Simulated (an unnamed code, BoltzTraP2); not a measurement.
# Band extrema and thermoelectric coefficients of MgTlBr3 (invented, perovskite type)

How do electrons and holes move in MgTlBr3 (invented, perovskite type)? Find the band edges, their curvature and the transport coefficients against doping.

Method: DFT PBEsol, scalar-relativistic, plane waves, PAW, in the unnamed code.

## (1) The structure

The structure is cubic, space group Pm-3m (No. 221). The conventional cell has a = 5.360 Å, b = 5.360 Å, c = 5.360 Å, α = 90.00°, β = 90.00°, γ = 90.00°. Tl has 12 Br at 3.79 Å nearest. Nearest to Mg lie 6 Br at 2.68 Å. Br has 2 Mg at 2.68 Å nearest. Farther neighbours and most contacts between anions are not listed.

## (2) A first look on a coarse mesh

A coarse mesh with broad smearing shows cheaply whether there is a gap and how far the cell is from rest. The later settings follow from it.

File input.yaml:

```yaml
crystal:
  lattice:
    - [5.36, 0.0, 0.0]
    - [0.0, 5.36, 0.0]
    - [0.0, 0.0, 5.36]
  atoms:
    - { symbol: Tl, position: [0.0, 0.0, 0.0] }
    - { symbol: Mg, position: [0.5, 0.5, 0.5] }
    - { symbol: Br, position: [0.5, 0.5, 0.0] }
    - { symbol: Br, position: [0.5, 0.0, 0.5] }
    - { symbol: Br, position: [0.0, 0.5, 0.5] }
kpoints:
  mp_grid: { grid: [4, 4, 4] }
hamiltonian:
  xc: pbesol
scf:
  occupations: { method: gaussian, width: 0.1 }
output:
  forces: true
  stress: true
  eigenvalues: true
```

The run is started by

```console
$ dft run input.yaml --threads 4 --pin off --max-ram 9216MiB --backend cpu --events-out ev --progress --plain --runs-dir out
```

Numbers of over 12 decimals in the logs are rounded to 6 here.

Output:

```text
Engine: dft, x86_64-unknown-linux-gnu
Pseudopotentials: kind: paw
Pseudopotential: Tl, paw, valence charge 13, recommended cutoff 420 eV (normal), Tl.paw
Pseudopotential: Mg, paw, valence charge 10, recommended cutoff 420 eV (normal), Mg.paw
Pseudopotential: Br, paw, valence charge 7, recommended cutoff 420 eV (normal), Br.paw
Functional definition: PBEsol
  exchange = pbesol_x
  correlation = pbesol_c
Crystal: 5 atoms, lattice volume = 153.991 Å³
Basis set: ecut = 420 eV, 2969 PW (Γ), exchange–correlation on 72×72×72 points (8 copies of the dense FFT grid, shifted against one another)
Bands: 27, of which v1, the nominal top of the filled ones, is band 22 counted from 1 (21 counted from 0)
Symmetry: 48 space group operations
Space group: Pm-3m (ITA 221), of the structure as read, at distance tolerance 5.4e-5 Å
k-points: 10 of 64
Non-local potential: Tl, projectors of the file, l = 0: 2, l = 1: 2, l = 2: 2, l = 3: 1
Non-local potential: Mg, projectors of the file, l = 0: 3, l = 1: 2, l = 2: 1
Non-local potential: Br, projectors of the file, l = 0: 2, l = 1: 2, l = 2: 2
PAW form: soft (Blöchl's): semilocal exchange-correlation on the pseudo side does not see the compensation charge
PAW frozen core: Tl, regenerated for the run's functional, and the local potential with it (the file was generated under x = pbe(κ = 0.804, μ = 0.219515), c = pbe(β = 0.066725))
PAW frozen core: Mg, regenerated for the run's functional, and the local potential with it (the file was generated under x = pbe(κ = 0.804, μ = 0.219515), c = pbe(β = 0.066725))
PAW frozen core: Br, regenerated for the run's functional, and the local potential with it (the file was generated under x = pbe(κ = 0.804, μ = 0.219515), c = pbe(β = 0.066725))
PAW one-centre angular grid: Tl, 590 points (default); XC on 64 Gauss nodes
PAW one-centre angular grid: Mg, 110 points (default); XC on 64 Gauss nodes
PAW one-centre angular grid: Br, 110 points (default); XC on 64 Gauss nodes
Initial density: superposition of atomic densities (neutral atoms: chi_scale 0, normalization atom), corrected by the library's trained network
Initial wavefunctions: pseudopotential atomic-orbital guess
Functional: x = pbesol(κ = 0.804, μ = 0.123457), c = pbesol(β = 0.046)
SCF iter   1: F=—  HF=-21422.861131 eV  |F-HF|=—  |Δ(HF+E_count)|=         —  Δρ=2.03e-3  dr2=1.01e-2  ethr=1.77e-3  ⟨swp⟩=8.6  Hψ=1351  notcnv=0
preconditioner: auto → Resta (q_TF=auto, 2.214 Å⁻¹)  ε∞=3.7  [insulator: Δε(μ)=2.570 eV  Ē_g=10.991 eV  σ=0.100 eV  W_gap=1.00  n_scr=26 (ndim 8)  ℏωp=18.0 eV  f_vac=0.017  D(μ)=0.00/eV (n_scr^D=0)  ε∞_Penn≈3.7]
SCF iter   2: F=—  HF=-21422.858945 eV  |F-HF|=—  |Δ(HF+E_count)|=   2.19e-3  Δρ=1.02e-3  dr2=2.47e-3  ethr=2.29e-5  ⟨swp⟩=2.8  Hψ=589  notcnv=0
SCF iter   3: F=—  HF=-21422.858783 eV  |F-HF|=—  |Δ(HF+E_count)|=   1.61e-4  Δρ=2.43e-4  dr2=8.40e-5  ethr=5.60e-6  ⟨swp⟩=2.2  Hψ=391  notcnv=0
automatic band count: iteration 3 solves 26 bands in place of 27: the levels show a gap, and the empty bands left out lie too high to hold charge; the band table lists the bands solved (type scf.n_extra_bands for more)
SCF iter   4: F=—  HF=-21422.859007 eV  |F-HF|=—  |Δ(HF+E_count)|=   2.23e-4  Δρ=6.76e-5  dr2=1.07e-5  ethr=1.91e-7  ⟨swp⟩=2.7  Hψ=465  notcnv=0
SCF iter   5: F=—  HF=-21422.859015 eV  |F-HF|=—  |Δ(HF+E_count)|=   8.42e-6  Δρ=1.53e-5  dr2=5.97e-7  ethr=2.44e-8  ⟨swp⟩=2.7  Hψ=429  notcnv=0
SCF iter   6: F=-21422.859016 eV  HF=-21422.859016 eV  |F-HF|=1.61e-8  |Δ(HF+E_count)|=   3.45e-7  Δρ=4.17e-6  dr2=6.56e-8  ethr=2.27e-10  ⟨swp⟩=7.3  Hψ=1255  notcnv=0
SCF 1 converged in 6 iterations: F = -21422.859016 eV  dr2 = 6.56e-8
  greatest PAW one-centre occupation: 1.000 electrons in one spin orbital (limit 2), on the Mg atom at site 1 (counted from 0), in its partial waves of l = 0
SCF converged after 6 iterations
Free energy (F): -21422.859016 eV
Harris-Foulkes:  -21422.859016 eV  (|F-HF|=1.61e-8)
Internal energy: -21422.859016 eV  (E = F + TS)
E sigma→0 (E₀):  -21422.859016 eV
Fermi energy:    4.325983 eV
--- Per-component energies (eV) ---
  E_band       = -478.565159
  E_kinetic    = 806.383924
  E_local      = -3576.293815  (includes V_loc(G=0)·N_el)
  E_nonlocal   = 627.521065
  E_hartree    = 1243.482501
  E_xc         = -1041.916601
  E_vxc        = -490.253674  (∫ρ·V_xc dr)
  E_paw        = -16905.479642  (= ΣΔE_a)
  E_vpaw       = -332.891598  (= ΣTr[D̂ρ^β])
  E_aug_tail   = 0.000023  (compensation charges beyond the density's cutoff)
  E_ewald      = -2576.930410
  E_core_change = 0.373938  (= ΣΔE_core)
  E_smearing   = -0.000000  (= −TS)
  E_closure    = 0.000000  (closes the sum)
  Σ components = -21422.859016   (vs F -21422.859016, Δ=0.00e0)
--- Forces (eV/Å), atoms counted from 1 ---
  atom   1  Tl    -0.00000000     0.00000000     0.00000000
  atom   2  Mg     0.00000000    -0.00000000     0.00000000
  atom   3  Br     0.00000000     0.00000000     0.00000000
  atom   4  Br    -0.00000000     0.00000000    -0.00000000
  atom   5  Br     0.00000000    -0.00000000    -0.00000000
  max |Σ_I F_I| component: 2.31e-29 eV/Å
--- Stress (GPa, compression-positive) ---
       -1.849044       0.000000       0.000000
        0.000000      -1.849044       0.000000
        0.000000       0.000000      -1.849044
  P = ⅓ Tr σ = -1.8490 GPa (-18.490 kbar)
--- Band table (eV; the first three rows and the last of 10) ---
  k-point 0: bands = [... 18 lower, 2.2450, 2.4161, 2.4161, 2.4161, 5.6233, 8.5014, 8.5014, 8.5014]
  k-point 1: bands = [... 18 lower, 2.1536, 2.2409, 2.3958, 2.3958, 6.5687, 7.1579, 8.0532, 8.0532]
  k-point 2: bands = [... 18 lower, 2.0674, 2.3263, 2.4369, 2.4369, 6.2545, 7.7425, 7.7425, 7.8325]
  k-point 9: bands = [... 18 lower, 1.9474, 3.0185, 3.0185, 3.0185, 8.3996, 8.3996, 8.3996, 8.7135]
```

Run time: 0.73 s. Hardware: 4 threads of AMD EPYC 7R13 (Zen 3), shared host; peak memory 0.47 GiB; 2.2 s of CPU time.

A gap read on the k-mesh alone can miss the band edges.

Numbers from this step:

| Property | Result |
| --- | --- |
| free energy | -21422.8590 eV |
| pressure | -1.849 GPa |
| energy per atom | -4284.5718 eV |
| volume per atom | 30.80 Å³ |
| VBM k | 0, -0.5, -0.5 |
| CBM k | 0, 0, 0 |
| gap on the ground-state mesh | 2.603 eV |
| direct gap on the ground-state mesh | 3.207 eV |

The cell starts stretched (-1.8 GPa), and the mesh shows a gap of 2.60 eV.

## (3) Relaxation

Band edges move by tens of meV for each per cent of volume, so cell and ions are relaxed before anything is read from the bands.

input.yaml, the sections that differ from step 2:

```yaml
scf:
  occupations: { method: gaussian, width: 0.02 }
output:
  forces: true
  stress: true
  eigenvalues: true
  write_density: true
  write_potential: true
  elf: true
  volumetric_format: npy
relax:
  adjacent_minimum: "off"
  f_tol: 0.005
  max_steps: 80
  cell: { stress_tol: 0.05 }
# crystal, kpoints, hamiltonian: as in step 2
```

Output:

```text
[...]
Crystal: 5 atoms, lattice volume = 153.991 Å³
Basis set: ecut = 420 eV, 2969 PW (Γ), exchange–correlation on 72×72×72 points (8 copies of the dense FFT grid, shifted against one another)
Bands: 27, of which v1, the nominal top of the filled ones, is band 22 counted from 1 (21 counted from 0)
Symmetry: 48 space group operations
[...]
k-points: 10 of 64
[...]
SCF iter   1: F=—  HF=-21422.861149 eV  |F-HF|=—  |Δ(HF+E_count)|=         —  Δρ=2.03e-3  dr2=1.01e-2  ethr=1.77e-3  ⟨swp⟩=9.3  Hψ=1375  notcnv=0
[...]
SCF iter   6: F=-21422.859016 eV  HF=-21422.859016 eV  |F-HF|=1.53e-8  |Δ(HF+E_count)|=   3.82e-7  Δρ=4.20e-6  dr2=6.59e-8  ethr=2.27e-10  ⟨swp⟩=14.0  Hψ=2233  notcnv=0
SCF 1 converged in 6 iterations: F = -21422.859016 eV  dr2 = 6.59e-8
[...]
relax step   1: F+E_penalty+E_count = -21422.85901564 eV  Δ(F+E_penalty+E_count) = +0.000e0 eV  max|allowed force component| = 8.730e-29 eV/Å  Δτ_max = 0.0000 Å  P = -1.849 GPa  Ω = 153.991 Å³  (6 SCF iters, dr2 threshold 1.00e-7 eV, accepted)
Crystal: 5 atoms, lattice volume = 147.154 Å³
Basis set: ecut = 420 eV, 2897 PW (Γ), exchange–correlation on 72×72×72 points (8 copies of the dense FFT grid, shifted against one another)
[...]
iter 1 solved again at ethr=1.31e-5 eV; its pass at ethr=3.10e-3 eV (dr2=5.76e-3 eV) is discarded
[...]
SCF iter   5: F=-21422.916225 eV  HF=-21422.916225 eV  |F-HF|=1.13e-7  |Δ(HF+E_count)|=   2.02e-6  Δρ=7.63e-6  dr2=8.93e-8  ethr=1.14e-9  ⟨swp⟩=12.2  Hψ=2350  notcnv=0
SCF 2 converged in 5 iterations: F = -21422.916225 eV  dr2 = 8.93e-8
relax step   2: F+E_penalty+E_count = -21422.91622485 eV  Δ(F+E_penalty+E_count) = -5.721e-2 eV  max|allowed force component| = 1.195e-29 eV/Å  Δτ_max = 0.0000 Å  P = -0.747 GPa  Ω = 147.154 Å³  energy of the carried Pulay correction = +7.596e-4 eV  (5 SCF iters, dr2 threshold 5.00e-7 eV, accepted)
Crystal: 5 atoms, lattice volume = 142.860 Å³
Basis set: ecut = 420 eV, 2801 PW (Γ), exchange–correlation on 72×72×72 points (8 copies of the dense FFT grid, shifted against one another)
[...]
SCF iter   5: F=-21422.925517 eV  HF=-21422.925517 eV  |F-HF|=5.30e-8  |Δ(HF+E_count)|=   8.44e-7  Δρ=5.54e-6  dr2=4.99e-8  ethr=1.14e-9  ⟨swp⟩=11.7  Hψ=2261  notcnv=0
SCF 3 converged in 5 iterations: F = -21422.925517 eV  dr2 = 4.99e-8
relax step   3: F+E_penalty+E_count = -21422.92551668 eV  Δ(F+E_penalty+E_count) = -9.292e-3 eV  max|allowed force component| = 8.441e-29 eV/Å  Δτ_max = 0.0000 Å  P = +0.115 GPa  Ω = 142.860 Å³  energy of the carried Pulay correction = +1.255e-3 eV  (5 SCF iters, dr2 threshold 5.00e-7 eV, accepted)
[...]
relax step   4: F+E_penalty+E_count = -21422.92564096 eV  Δ(F+E_penalty+E_count) = -1.243e-4 eV  max|allowed force component| = 4.365e-30 eV/Å  Δτ_max = 0.0000 Å  P = -0.006 GPa  Ω = 143.418 Å³  energy of the carried Pulay correction = +1.189e-3 eV  (4 SCF iters, dr2 threshold 3.30e-8 eV, accepted)
[...]
SCF iter   5: F=-21422.924347 eV  HF=-21422.924347 eV  |F-HF|=6.18e-11  |Δ(HF+E_count)|=  3.53e-10  Δρ=1.50e-7  dr2=4.29e-11  ethr=1.00e-12  ⟨swp⟩=7.1  Hψ=1421  notcnv=0
SCF 5 converged in 5 iterations: F = -21422.924347 eV  dr2 = 4.29e-11
relax step   5: F+E_penalty+E_count = -21422.92434687 eV  Δ(F+E_penalty+E_count) = +1.294e-3 eV  max|allowed force component| = 1.942e-29 eV/Å  Δτ_max = 0.0000 Å  P = -0.003 GPa  Ω = 143.418 Å³  stress off target by 3.36e-3 GPa  SCF on the basis re-selected at this cell (its energy is not comparable with the rows above)  (5 SCF iters)
basis re-selected at this cell: Δ(F+E_penalty+E_count) = +1.294e-3 eV, ΔP = +0.002 GPa vs the last step (what re-selecting the basis moved, of the pressure what is left beyond the Pulay correction that the steps carried, after the strain that the cell walked since its last selection, with what the two solves' SCF thresholds leave and, on support functions, any second-order correction that the steps lacked; it is no m [...]
SCF converged after 5 iterations
Free energy (F): -21422.924347 eV
[...]
Internal energy: -21422.924347 eV  (E = F + TS)
E sigma→0 (E₀):  -21422.924347 eV
Fermi energy:    5.155066 eV
[...]
--- Stress (GPa, compression-positive) ---
       -0.003356       0.000000       0.000000
        0.000000      -0.003356      -0.000000
        0.000000      -0.000000      -0.003356
  P = ⅓ Tr σ = -0.0034 GPa (-0.034 kbar)
--- Band table (eV; the first three rows and the last of 10) ---
  k-point 0: bands = [... 18 lower, 2.8466, 3.0656, 3.0656, 3.0656, 6.5819, 9.4421, 9.4421, 9.4421, ... 1 higher]
  k-point 1: bands = [... 18 lower, 2.7406, 2.9101, 3.0371, 3.0371, 7.5778, 7.9279, 8.9080, 8.9080, ... 1 higher]
  k-point 2: bands = [... 18 lower, 2.6412, 3.0749, 3.0851, 3.0851, 6.9257, 8.5576, 8.5576, 8.9123, ... 1 higher]
  k-point 9: bands = [... 18 lower, 2.5867, 3.7246, 3.7246, 3.7246, 9.3497, 9.3497, 9.3497, 9.5491, ... 1 higher]
--- Relaxed structure (4 steps of the walk, 4 accepted, 1 SCFs on fresh bases) ---
  F+E_penalty+E_count = -21422.92434687 eV   max|allowed force component| = 1.942e-29 eV/Å   (the final SCF, on the basis selected at the relaxed cell)
  cell:  # Å, volume = 143.4179 Å³
    - [5.234410, 0, 0]
    - [0, 5.234410, 0]
    - [0, 0, 5.234410]
  atoms:
    - { symbol: Tl, position: [0, 0, 0] }
    - { symbol: Mg, position: [0.5, 0.5, 0.5] }
    - { symbol: Br, position: [0.5, 0.5, 0] }
    - { symbol: Br, position: [0.5, 0, 0.5] }
    - { symbol: Br, position: [0, 0.5, 0.5] }
```

Run time: 3.9 s. Hardware: 4 threads; peak memory 0.51 GiB; 13 s of CPU time.

The steps of the relaxation:

| step | energy less that of the first step (eV) | largest force component (eV/Å) | pressure (GPa) | volume (Å³) |
| --- | --- | --- | --- | --- |
| 1 | 0.0000 | 0.0000 | -1.85 | 153.99 |
| 2 | -0.0572 | 0.0000 | -0.75 | 147.15 |
| 3 | -0.0665 | 0.0000 | 0.11 | 142.86 |
| 4 | -0.0666 | 0.0000 | -0.01 | 143.42 |
| 5* | -0.0653 | 0.0000 | 0.00 | 143.42 |

Relaxation steps marked * repeat the geometry before them on a plane-wave basis chosen anew for their cell, so energy and pressure can jump there.

The run keeps the 48 symmetry operations that it works with, so distortions that break them were not tested.

| conventional cell, symmetrised | before | after | change |
| --- | --- | --- | --- |
| a (Å) | 5.360 | 5.234 | -2.3 % |
| b (Å) | 5.360 | 5.234 | -2.3 % |
| c (Å) | 5.360 | 5.234 | -2.3 % |
| volume (Å³/atom) | 30.80 | 28.68 | -6.9 % |

This step gave:

| Item | Value |
| --- | --- |
| free energy | -21422.9243 eV |
| pressure | -0.003356 GPa |
| energy per atom | -4284.5849 eV |
| volume per atom | 28.68 Å³ |
| gap on the ground-state mesh | 2.854 eV |
| direct gap on the ground-state mesh | 3.516 eV |

Electrostatic potential energy in the ac plane at fractional y = 0.500, with atoms of Mg and Br within 0.2 Å of it. With pseudopotentials it is smooth inside the atoms' cores, unlike the true potential.

Ten even steps from '0' (-72 eV) to '9' (10 eV), each cell a mean:
```
99998400279999
99999743689999
99999988999999
99999999999999
68999887899987
13899743689962
01698610379830
02798621489840
36899866789974
89999988999998
99999999999999
99999876899999
99999621389999
99998300169999
```
Columns run along a (5.2 Å; values clipped at the 3rd and 97th percentile), rows up along c (5.2 Å). Atoms in or near the plane, at fractional coordinates: Mg at (0.50, 0.50), Br at (0.50, 0.00), Br at (0.00, 0.50).

ELF in the ac plane at fractional y = 0.500, with atoms of Mg and Br within 0.2 Å of it. It is the smooth field of the valence electrons, not physical close to the nuclei.

Values, 14 rows by 14 columns, each cell a mean:
```
0.01 0.02 0.16 0.59 0.84 0.79 0.26 0.10 0.53 0.87 0.76 0.37 0.06 0.01
0.07 0.04 0.06 0.34 0.72 0.85 0.78 0.73 0.84 0.82 0.57 0.16 0.04 0.06
0.43 0.27 0.09 0.11 0.42 0.72 0.83 0.84 0.80 0.60 0.24 0.07 0.16 0.37
0.78 0.69 0.41 0.14 0.15 0.35 0.48 0.49 0.44 0.25 0.11 0.24 0.57 0.76
0.86 0.85 0.74 0.43 0.13 0.06 0.09 0.11 0.07 0.08 0.25 0.60 0.82 0.87
0.40 0.71 0.85 0.68 0.19 0.12 0.34 0.37 0.25 0.07 0.44 0.80 0.84 0.53
0.01 0.39 0.85 0.75 0.20 0.24 0.35 0.28 0.37 0.11 0.49 0.84 0.73 0.10
0.12 0.53 0.85 0.73 0.20 0.19 0.38 0.35 0.34 0.09 0.48 0.83 0.78 0.26
0.73 0.84 0.81 0.58 0.17 0.06 0.19 0.24 0.12 0.06 0.35 0.72 0.85 0.79
0.85 0.80 0.60 0.26 0.12 0.17 0.20 0.20 0.19 0.13 0.15 0.42 0.72 0.84
0.64 0.49 0.21 0.09 0.26 0.58 0.73 0.75 0.68 0.43 0.14 0.11 0.34 0.59
0.20 0.10 0.05 0.21 0.60 0.81 0.85 0.85 0.85 0.74 0.41 0.09 0.06 0.16
0.02 0.02 0.10 0.49 0.80 0.84 0.53 0.39 0.71 0.85 0.69 0.27 0.04 0.02
0.01 0.02 0.20 0.64 0.85 0.73 0.12 0.01 0.40 0.86 0.78 0.43 0.07 0.01
```
Columns run along a (5.2 Å), rows up along c (5.2 Å). Atoms in or near the plane, at fractional coordinates: Mg at (0.50, 0.50), Br at (0.50, 0.00), Br at (0.00, 0.50).

Valence density in the ac plane at fractional y = 0.500, with atoms of Mg and Br within 0.2 Å of it. It is the smooth field of the valence electrons, not physical close to the nuclei.

Ten steps, logarithmic in the rise over the least value, from '0' (0 e/Å³) to '9' (21 e/Å³), each cell a mean:
```
00012332331000
00001333321000
00001122210000
11100111100011
33210011100123
33311267411233
13321499711232
23321389611233
33210134201133
22100011100112
10000122110001
00001233321000
00002333331000
00012321331000
```
Columns run along a (5.2 Å), rows up along c (5.2 Å). Atoms in or near the plane, at fractional coordinates: Mg at (0.50, 0.50), Br at (0.50, 0.00), Br at (0.00, 0.50).

## (4) Tighter thresholds

The runs that follow take small differences, which need a base closer to rest than an ordinary relaxation gives.

File input.yaml:

```yaml
crystal:
  lattice:
    - [5.2344102819, 0.0, 0.0]
    - [0.0, 5.2344102819, 0.0]
    - [0.0, 0.0, 5.2344102819]
  atoms:
    - { symbol: Tl, position: [0.0, 0.0, 0.0] }
    - { symbol: Mg, position: [0.5, 0.5, 0.5] }
    - { symbol: Br, position: [0.5, 0.5, 0.0] }
    - { symbol: Br, position: [0.5, 0.0, 0.5] }
    - { symbol: Br, position: [0.0, 0.5, 0.5] }
kpoints:
  mp_grid: { grid: [4, 4, 4] }
hamiltonian:
  xc: pbesol
scf:
  occupations: { method: fixed }
output:
  forces: true
  stress: true
  eigenvalues: true
relax:
  adjacent_minimum: "off"
  f_tol: 0.001
  max_steps: 60
  cell: { stress_tol: 0.01 }
```

Output:

```text
[...]
Crystal: 5 atoms, lattice volume = 143.418 Å³
Basis set: ecut = 420 eV, 2801 PW (Γ), exchange–correlation on 72×72×72 points (8 copies of the dense FFT grid, shifted against one another)
Bands: 27, of which v1, the nominal top of the filled ones, is band 22 counted from 1 (21 counted from 0)
Symmetry: 48 space group operations
[...]
k-points: 10 of 64
[...]
--- Relaxed structure (1 steps of the walk, 1 accepted, 1 SCFs on fresh bases) ---
[...]
cell:  # Å, volume = 143.4179 Å³
    - [5.2344102819, 0.0, 0.0]
    - [0.0, 5.2344102819, 0.0]
    - [0.0, 0.0, 5.2344102819]
  atoms:
    - { symbol: Tl, position: [0.0, 0.0, 0.0] }
    - { symbol: Mg, position: [0.5, 0.5, 0.5] }
    - { symbol: Br, position: [0.5, 0.5, 0.0] }
    - { symbol: Br, position: [0.5, 0.0, 0.5] }
    - { symbol: Br, position: [0.0, 0.5, 0.5] }
[key lines of the parts left out:]
SCF converged after 7 iterations
Free energy (F): -21422.924347 eV
Fermi energy:    3.728103 eV
P = ⅓ Tr σ = -0.0034 GPa (-0.034 kbar)
```

Elapsed: 1.6 s, on 4 threads; peak memory 0.48 GiB.

Little changed from the start: no atom moved by 0.005 Å and no cell edge by 0.1 %.

[end of part 1 of 3]

[Launcher and loader lines and one remark on files are left out of these logs.]

[Logs are printed without paths, hosts, clocks, repeated set-up lines and the standing remarks that a program may print on its own settings, such as how far it seeks lower states.]

[Hosts, paths, dates, database ids (printed as entryN), source tags and the programs' standing remarks are cut or masked in the printed files.]
